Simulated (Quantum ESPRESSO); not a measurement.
# Band extrema and thermoelectric coefficients of MgI2 (invented, fluorite type), part 4 of 5

How do electrons and holes move in MgI2 (invented, fluorite type)? Find the band edges, their curvature and the transport coefficients against doping.

Quantum ESPRESSO 7.5; DFT PBE, scalar-relativistic, plane waves, GBRV ultrasoft pseudopotentials.

So far, gap on the ground-state mesh (eV): step 2 (a first look on a coarse mesh) 0.349; step 3 (relaxing the structure) 0.588. The relaxed cell has a = 7.528 Å (conventional setting).

### 5. Band mesh and path

Transport needs the bands over the whole zone. They are solved at fixed density on 14×14×14 points, with empty bands.

nscf.in

```
&control
  verbosity = 'high'
   calculation = 'nscf'
   prefix = 'x'
   outdir = './tmp'
   pseudo_dir = './pseudo'
/
&system
  nbnd = 21
   ibrav = 0
   nat = 3
   ntyp = 2
   ecutwfc = 45.0
   ecutrho = 270.0
   occupations = 'fixed'
/
&electrons
  diago_full_acc = .true.
  diago_thr_init = 1.0d-9
   conv_thr = 1.0d-12
   mixing_beta = 0.7
   electron_maxstep = 100
/
ATOMIC_SPECIES
 Mg     24.3050  Mg.upf
 I     126.9045  I.upf
CELL_PARAMETERS angstrom
     0.000000000    3.763821649    3.763821649
     3.763821649    0.000000000    3.763821649
     3.763821649    3.763821649    0.000000000
ATOMIC_POSITIONS crystal
 Mg     0.000000000   0.000000000   0.000000000
 I      0.250000000   0.250000000   0.250000000
 I      0.750000000   0.750000000   0.750000000
K_POINTS automatic
 14 14 14 0 0 0
```

The run is started by

```console
> OMP_NUM_THREADS=1 mpirun -n 4 pw.x -nk 4 -in nscf.in > nscf.out
```

The log of the run:

```text
[banner, memory and clock lines left out]
Program PWSCF v.7.5

     Atomic positions and unit cell read from directory:
     ./tmp/x.save/

     Message from routine setup:
     using ibrav=0 with symmetry is DISCOURAGED, use correct ibrav instead

     G-vector sticks info

     bravais-lattice index     =            0
     lattice parameter (alat)  =      10.0587  a.u.
     unit-cell volume          =     719.6374 (a.u.)^3
     number of atoms/cell      =            3
     number of atomic types    =            2
     number of electrons       =        24.00
     number of Kohn-Sham states=           21
     kinetic-energy cutoff     =      45.0000  Ry
     charge density cutoff     =     270.0000  Ry
     Exchange-correlation= SLA  PW   PBE  PBE
                           (   1   4   3   4   0   0   0)

     celldm(1)=  10.058724  celldm(2)=   0.000000  celldm(3)=   0.000000
     celldm(4)=   0.000000  celldm(5)=   0.000000  celldm(6)=   0.000000

     crystal axes: (cart. coord. in units of alat)
               a(1) = (   0.000000   0.707107   0.707107 )
               a(2) = (   0.707107   0.000000   0.707107 )
               a(3) = (   0.707107   0.707107   0.000000 )

     reciprocal axes: (cart. coord. in units 2 pi/alat)
               b(1) = ( -0.707107  0.707107  0.707107 )
               b(2) = (  0.707107 -0.707107  0.707107 )
               b(3) = (  0.707107  0.707107 -0.707107 )

     PseudoPot. # 1 for Mg read from file:
     ./pseudo/Mg.upf
     Pseudo is Ultrasoft, Zval = 10.0
     Using radial grid of  821 points,  7 beta functions with:
                l(1) =   0
                l(2) =   0
                l(3) =   0
                l(4) =   1
                l(5) =   1
                l(6) =   2
                l(7) =   2
     Q(r) pseudized with  8 coefficients,  rinner =    1.200   1.200   1.200
                                                       1.200   1.200

     PseudoPot. # 2 for I  read from file:
     ./pseudo/I.upf
     Pseudo is Ultrasoft + core correction, Zval =  7.0
     Using radial grid of  893 points,  6 beta functions with:
                l(1) =   0
                l(2) =   0
                l(3) =   1
                l(4) =   1
                l(5) =   2
                l(6) =   2
     Q(r) pseudized with  8 coefficients,  rinner =    1.500   1.500   1.500
                                                       1.500   1.500

     atomic species   valence    mass     pseudopotential
     Mg               10.00    24.30500     Mg( 1.00)
     I                 7.00   126.90450     I ( 1.00)

     48 Sym. Ops., with inversion, found

   Cartesian axes

     site n.     atom                  positions (alat units)
         1        Mg     tau(   1) = (   0.0000000   0.0000000   0.0000000  )
         2        I      tau(   2) = (   0.3535534   0.3535534   0.3535534  )
         3        I      tau(   3) = (   1.0606602   1.0606602   1.0606602  )

   Crystallographic axes

     site n.     atom                  positions (cryst. coord.)
         1        Mg     tau(   1) = (  0.0000000  0.0000000  0.0000000  )
         2        I      tau(   2) = (  0.2500000  0.2500000  0.2500000  )
         3        I      tau(   3) = (  0.7500000  0.7500000  0.7500000  )

     number of k points=   104
                       cart. coord. in units 2pi/alat
        k(    1) = (   0.0000000   0.0000000   0.0000000), wk =   0.0007289
        k(    2) = (   0.0505076   0.0505076  -0.0505076), wk =   0.0058309
        k(    3) = (   0.1010153   0.1010153  -0.1010153), wk =   0.0058309
        k(    4) = (   0.1515229   0.1515229  -0.1515229), wk =   0.0058309
        k(    5) = (   0.2020305   0.2020305  -0.2020305), wk =   0.0058309
        k(    6) = (   0.2525381   0.2525381  -0.2525381), wk =   0.0058309
        [...]

                       cryst. coord.
        k(    1) = (   0.0000000   0.0000000   0.0000000), wk =   0.0007289
        k(    2) = (  -0.0000000  -0.0000000   0.0714286), wk =   0.0058309
        k(    3) = (  -0.0000000  -0.0000000   0.1428571), wk =   0.0058309
        k(    4) = (  -0.0000000  -0.0000000   0.2142857), wk =   0.0058309
        k(    5) = (  -0.0000000  -0.0000000   0.2857143), wk =   0.0058309
        k(    6) = (   0.0000000   0.0000000   0.3571429), wk =   0.0058309
        [...]

     Dense  grid:    53977 G-vectors     FFT dimensions: (  54,  54,  54)

     Smooth grid:    29363 G-vectors     FFT dimensions: (  45,  45,  45)

     Dynamical RAM for                 wfc:       1.18 MB

     Dynamical RAM for     wfc (w. buffer):       1.18 MB

     Dynamical RAM for           str. fact:       1.65 MB

     Dynamical RAM for           local pot:       0.00 MB

     Dynamical RAM for          nlocal pot:       3.08 MB

     Dynamical RAM for                qrad:       3.52 MB

     Dynamical RAM for          rho,v,vnew:       6.07 MB

     Dynamical RAM for           G-vectors:       3.31 MB

     Dynamical RAM for          h,s,v(r/c):       0.08 MB

     Dynamical RAM for          <psi|beta>:       0.02 MB

     Dynamical RAM for                 psi:       2.35 MB

     Dynamical RAM for                hpsi:       2.35 MB

     Dynamical RAM for                spsi:       2.35 MB

     Dynamical RAM for      wfcinit/wfcrot:       2.36 MB

     Dynamical RAM for           addusdens:      43.24 MB

     Check: negative core charge=   -0.000002

     The potential is recalculated from file :
     ./tmp/x.save/charge-density

     Starting wfcs are   13 randomized atomic wfcs +    8 random wfcs

     Band Structure Calculation
     Davidson diagonalization with overlap

     Computing kpt #:     1  of    26 on this pool

     Computing kpt #:     2  of    26 on this pool

     Computing kpt #:     3  of    26 on this pool

     Computing kpt #:     4  of    26 on this pool

     Computing kpt #:     5  of    26 on this pool

     Computing kpt #:     6  of    26 on this pool

     Computing kpt #:     7  of    26 on this pool

     Computing kpt #:     8  of    26 on this pool

     Computing kpt #:     9  of    26 on this pool

     Computing kpt #:    10  of    26 on this pool

     Computing kpt #:    11  of    26 on this pool

     Computing kpt #:    12  of    26 on this pool

     Computing kpt #:    13  of    26 on this pool

     Computing kpt #:    14  of    26 on this pool

     Computing kpt #:    15  of    26 on this pool

     Computing kpt #:    16  of    26 on this pool

     Computing kpt #:    17  of    26 on this pool

     Computing kpt #:    18  of    26 on this pool

     Computing kpt #:    19  of    26 on this pool

     Computing kpt #:    20  of    26 on this pool

     Computing kpt #:    21  of    26 on this pool

     Computing kpt #:    22  of    26 on this pool

     Computing kpt #:    23  of    26 on this pool

     Computing kpt #:    24  of    26 on this pool

     Computing kpt #:    25  of    26 on this pool

     Computing kpt #:    26  of    26 on this pool

     ethr =  1.00E-09,  avg # of iterations = 41.3

     End of band structure calculation

          k = 0.0000 0.0000 0.0000 (  3695 PWs)   bands (ev):

   -73.1980 -39.9506 -39.9506 -39.9506  -8.8039  -7.2694   1.1712   1.1712
     1.1712   3.0020   3.0020   3.0020   4.6833   7.2338   7.2338   7.2338
     9.3113   9.3113  10.6842  15.9848  15.9848

          k = 0.0505 0.0505-0.0505 (  3695 PWs)   bands (ev):

   -73.1980 -39.9506 -39.9506 -39.9506  -8.7857  -7.2896   1.1609   1.1797
     1.1797   2.8197   2.9540   2.9540   4.9099   7.2670   7.2888   7.2888
     9.4181   9.4181  10.8332  15.3019  15.6848

          k = 0.1010 0.1010-0.1010 (  3668 PWs)   bands (ev):

   -73.1980 -39.9506 -39.9506 -39.9506  -8.7317  -7.3489   1.1267   1.2064
     1.2064   2.4602   2.8206   2.8206   5.3804   7.4108   7.4536   7.4536
     9.7214   9.7214  11.2395  14.4071  14.9958

          k = 0.1515 0.1515-0.1515 (  3671 PWs)   bands (ev):

   -73.1980 -39.9506 -39.9506 -39.9506  -8.6443  -7.4442   1.0613   1.2540
     1.2540   2.1166   2.6278   2.6278   5.8466   7.7247   7.7247   7.7608
    10.1742  10.1742  11.7530  13.6769  14.1679

     [... levels at further points cut ...]
          k =-0.7071 0.3030-0.0000 (  3672 PWs)   bands (ev):

   -73.1980 -39.9506 -39.9506 -39.9506  -8.0631  -7.9523  -0.5207   0.0943
     1.3727   2.0336   3.7522   3.9222   5.9474   8.3730   9.3012   9.7100
    11.6593  11.8689  12.0602  12.3339  12.9711

     highest occupied, lowest unoccupied level (ev):     4.0955    4.6833

     XML data file, pseudopotentials, collected wavefunctions
```

Wall time 35 s (4 MPI ranks of Arm Neoverse V1, shared host); peak memory 0.1 GiB.

Numbers from this step:

- gap on the band mesh: 0.5878 eV

### 6. Bands along a path

Eigenvalues along a path through the zone show the dispersion between the points of the mesh.

A path through the symmetry points, for the eye.

bands.in, as its differences from nscf.in of step 5:

```diff
@@ -2,3 +2,3 @@
   verbosity = 'high'
-   calculation = 'nscf'
+   calculation = 'bands'
    prefix = 'x'
@@ -34,3 +34,12 @@
  I      0.750000000   0.750000000   0.750000000
-K_POINTS automatic
- 14 14 14 0 0 0
+K_POINTS crystal
+ 50
+   0.000000000  0.000000000  0.000000000 1
+   0.062500000  0.000000000  0.062500000 1
+   0.125000000  0.000000000  0.125000000 1
+   0.187500000  0.000000000  0.187500000 1
+   0.250000000  0.000000000  0.250000000 1
+   0.312500000  0.000000000  0.312500000 1
+   0.375000000  0.000000000  0.375000000 1
+   0.437500000  0.000000000  0.437500000 1
+      [... 42 more points cut here ...]
```

The run is started by

```console
> OMP_NUM_THREADS=1 mpirun -n 4 pw.x -nk 4 -in bands.in > bands.out
```

The log of the run:

```text
[banner, memory and clock lines left out]
Program PWSCF v.7.5

     Atomic positions and unit cell read from directory:
     ./tmp/x.save/

     Message from routine setup:
     using ibrav=0 with symmetry is DISCOURAGED, use correct ibrav instead

     G-vector sticks info

     bravais-lattice index     =            0
     lattice parameter (alat)  =      10.0587  a.u.
     unit-cell volume          =     719.6374 (a.u.)^3
     number of atoms/cell      =            3
     number of atomic types    =            2
     number of electrons       =        24.00
     number of Kohn-Sham states=           21
     kinetic-energy cutoff     =      45.0000  Ry
     charge density cutoff     =     270.0000  Ry
     Exchange-correlation= SLA  PW   PBE  PBE
                           (   1   4   3   4   0   0   0)

     celldm(1)=  10.058724  celldm(2)=   0.000000  celldm(3)=   0.000000
     celldm(4)=   0.000000  celldm(5)=   0.000000  celldm(6)=   0.000000

     crystal axes: (cart. coord. in units of alat)
               a(1) = (   0.000000   0.707107   0.707107 )
               a(2) = (   0.707107   0.000000   0.707107 )
               a(3) = (   0.707107   0.707107   0.000000 )

     reciprocal axes: (cart. coord. in units 2 pi/alat)
               b(1) = ( -0.707107  0.707107  0.707107 )
               b(2) = (  0.707107 -0.707107  0.707107 )
               b(3) = (  0.707107  0.707107 -0.707107 )

     PseudoPot. # 1 for Mg read from file:
     ./pseudo/Mg.upf
     Pseudo is Ultrasoft, Zval = 10.0
     Using radial grid of  821 points,  7 beta functions with:
                l(1) =   0
                l(2) =   0
                l(3) =   0
                l(4) =   1
                l(5) =   1
                l(6) =   2
                l(7) =   2
     Q(r) pseudized with  8 coefficients,  rinner =    1.200   1.200   1.200
                                                       1.200   1.200

     PseudoPot. # 2 for I  read from file:
     ./pseudo/I.upf
     Pseudo is Ultrasoft + core correction, Zval =  7.0
     Using radial grid of  893 points,  6 beta functions with:
                l(1) =   0
                l(2) =   0
                l(3) =   1
                l(4) =   1
                l(5) =   2
                l(6) =   2
     Q(r) pseudized with  8 coefficients,  rinner =    1.500   1.500   1.500
                                                       1.500   1.500

     atomic species   valence    mass     pseudopotential
     Mg               10.00    24.30500     Mg( 1.00)
     I                 7.00   126.90450     I ( 1.00)

     48 Sym. Ops., with inversion, found

   Cartesian axes

     site n.     atom                  positions (alat units)
         1        Mg     tau(   1) = (   0.0000000   0.0000000   0.0000000  )
         2        I      tau(   2) = (   0.3535534   0.3535534   0.3535534  )
         3        I      tau(   3) = (   1.0606602   1.0606602   1.0606602  )

   Crystallographic axes

     site n.     atom                  positions (cryst. coord.)
         1        Mg     tau(   1) = (  0.0000000  0.0000000  0.0000000  )
         2        I      tau(   2) = (  0.2500000  0.2500000  0.2500000  )
         3        I      tau(   3) = (  0.7500000  0.7500000  0.7500000  )

     number of k points=    50
                       cart. coord. in units 2pi/alat
        k(    1) = (   0.0000000   0.0000000   0.0000000), wk =   0.0400000
        k(    2) = (   0.0000000   0.0883883   0.0000000), wk =   0.0400000
        k(    3) = (   0.0000000   0.1767767   0.0000000), wk =   0.0400000
        k(    4) = (  -0.0000000   0.2651650   0.0000000), wk =   0.0400000
        k(    5) = (   0.0000000   0.3535534   0.0000000), wk =   0.0400000
        k(    6) = (   0.0000000   0.4419417  -0.0000000), wk =   0.0400000
        [...]

                       cryst. coord.
        k(    1) = (   0.0000000   0.0000000   0.0000000), wk =   0.0400000
        k(    2) = (   0.0625000   0.0000000   0.0625000), wk =   0.0400000
        k(    3) = (   0.1250000   0.0000000   0.1250000), wk =   0.0400000
        k(    4) = (   0.1875000   0.0000000   0.1875000), wk =   0.0400000
        k(    5) = (   0.2500000   0.0000000   0.2500000), wk =   0.0400000
        k(    6) = (   0.3125000   0.0000000   0.3125000), wk =   0.0400000
        [...]

     Dense  grid:    53977 G-vectors     FFT dimensions: (  54,  54,  54)

     Smooth grid:    29363 G-vectors     FFT dimensions: (  45,  45,  45)

     Dynamical RAM for                 wfc:       1.18 MB

     Dynamical RAM for     wfc (w. buffer):       1.18 MB

     Dynamical RAM for           str. fact:       1.65 MB

     Dynamical RAM for           local pot:       0.00 MB

     Dynamical RAM for          nlocal pot:       3.08 MB

     Dynamical RAM for                qrad:       3.52 MB

     Dynamical RAM for          rho,v,vnew:       6.07 MB

     Dynamical RAM for           G-vectors:       3.31 MB

     Dynamical RAM for          h,s,v(r/c):       0.08 MB

     Dynamical RAM for          <psi|beta>:       0.02 MB

     Dynamical RAM for                 psi:       2.35 MB

     Dynamical RAM for                hpsi:       2.35 MB

     Dynamical RAM for                spsi:       2.35 MB

     Dynamical RAM for      wfcinit/wfcrot:       2.36 MB

     Dynamical RAM for           addusdens:      43.24 MB

     Check: negative core charge=   -0.000002

     The potential is recalculated from file :
     ./tmp/x.save/charge-density

     Starting wfcs are   13 randomized atomic wfcs +    8 random wfcs

     Band Structure Calculation
     Davidson diagonalization with overlap

     Computing kpt #:     1  of    13 on this pool

     Computing kpt #:     2  of    13 on this pool

     Computing kpt #:     3  of    13 on this pool

     Computing kpt #:     4  of    13 on this pool

     Computing kpt #:     5  of    13 on this pool

     Computing kpt #:     6  of    13 on this pool

     Computing kpt #:     7  of    13 on this pool

     Computing kpt #:     8  of    13 on this pool

     Computing kpt #:     9  of    13 on this pool

     Computing kpt #:    10  of    13 on this pool

     Computing kpt #:    11  of    13 on this pool

     Computing kpt #:    12  of    13 on this pool

     Computing kpt #:    13  of    13 on this pool

     ethr =  1.00E-09,  avg # of iterations = 43.3

     End of band structure calculation

          k = 0.0000 0.0000 0.0000 (  3695 PWs)   bands (ev):

   -73.1980 -39.9506 -39.9506 -39.9506  -8.8039  -7.2694   1.1712   1.1712
     1.1712   3.0020   3.0020   3.0020   4.6833   7.2338   7.2338   7.2338
     9.3113   9.3113  10.6842  15.9848  15.9848

          k = 0.0000 0.0884 0.0000 (  3695 PWs)   bands (ev):

   -73.1980 -39.9506 -39.9506 -39.9506  -8.7854  -7.2897   1.1326   1.1326
     1.2570   2.6902   3.0251   3.0251   4.8946   7.1777   7.3361   7.3361
     9.3477   9.4894  10.8368  15.4485  15.4485

          k = 0.0000 0.1768 0.0000 (  3675 PWs)   bands (ev):

   -73.1980 -39.9506 -39.9506 -39.9506  -8.7316  -7.3464   1.0284   1.0284
     1.5072   2.0478   3.0896   3.0896   5.2308   7.0867   7.6328   7.6328
     9.4562   9.9628  11.2589  14.6676  14.6676

          k =-0.0000 0.2652 0.0000 (  3651 PWs)   bands (ev):

   -73.1980 -39.9506 -39.9506 -39.9506  -8.6482  -7.4280   0.8853   0.8853
     1.3440   1.9008   3.1845   3.1845   5.4251   7.0947   8.0958   8.0958
     9.6353  10.6024  11.8371  13.9156  13.9156

     [... levels at further points cut ...]
          k = 0.0000 0.7071 0.0000 (  3692 PWs)   bands (ev):

   -73.1980 -39.9507 -39.9506 -39.9506  -8.2422  -7.7412  -0.6952   0.3891
     0.3891   3.6041   3.6041   4.0955   5.1797   8.1876  10.5341  10.5341
    10.5800  10.9990  11.3484  12.8675  13.0723

     XML data file, pseudopotentials, collected wavefunctions
```

Run time: 19 s. Hardware: 4 MPI ranks; peak memory 0.1 GiB; 74 s of CPU time.

The electronic bands at the labelled points (eV, zero at the Fermi or highest occupied level of the dense run; v1 is the highest filled band, c1 the lowest empty one):

```csv
point,v4,v3,v2,v1,c1,c2,c3,c4
Γ,-2.92,-1.09,-1.09,-1.09,0.59,3.14,3.14,3.14
halfway,-3.36,-1.69,-0.80,-0.80,1.35,3.16,4.59,4.59
X,-3.71,-0.49,-0.49,0.00,1.08,4.09,6.44,6.44
halfway,-3.64,-0.71,-0.64,-0.04,1.27,4.42,5.60,6.15
U,-3.44,-1.21,-1.00,-0.15,1.74,4.95,5.19,5.52
jump to K,-3.44,-1.21,-1.00,-0.15,1.74,4.95,5.19,5.52
halfway,-2.57,-2.35,-2.18,-0.74,1.95,3.76,4.04,4.76
Γ,-2.92,-1.09,-1.09,-1.09,0.59,3.14,3.14,3.14
halfway,-2.81,-2.12,-1.58,-1.58,1.95,3.80,3.80,3.94
L,-2.47,-2.47,-2.23,-2.23,2.65,5.09,5.09,5.97
halfway,-2.48,-2.44,-1.08,-0.91,2.25,4.65,5.26,5.85
W,-2.40,-2.40,-0.33,-0.19,1.91,4.19,5.42,5.42
halfway,-3.35,-1.18,-0.43,-0.07,1.44,4.63,5.06,6.07
X,-3.71,-0.49,-0.49,0.00,1.08,4.09,6.44,6.44
```

The path shows an indirect gap of 0.59 eV (valence top at X, conduction bottom at Γ). The least direct gap is 1.08 eV.

[end of part 4 of 5]

[Launcher and loader lines and one remark on files are left out of these logs.]

[Logs are printed without paths, hosts, clocks, repeated set-up lines and the standing remarks that a program may print on its own settings, such as how far it seeks lower states.]

[Hosts, paths, dates, database ids (printed as entryN), source tags and the programs' standing remarks are cut or masked in the printed files.]
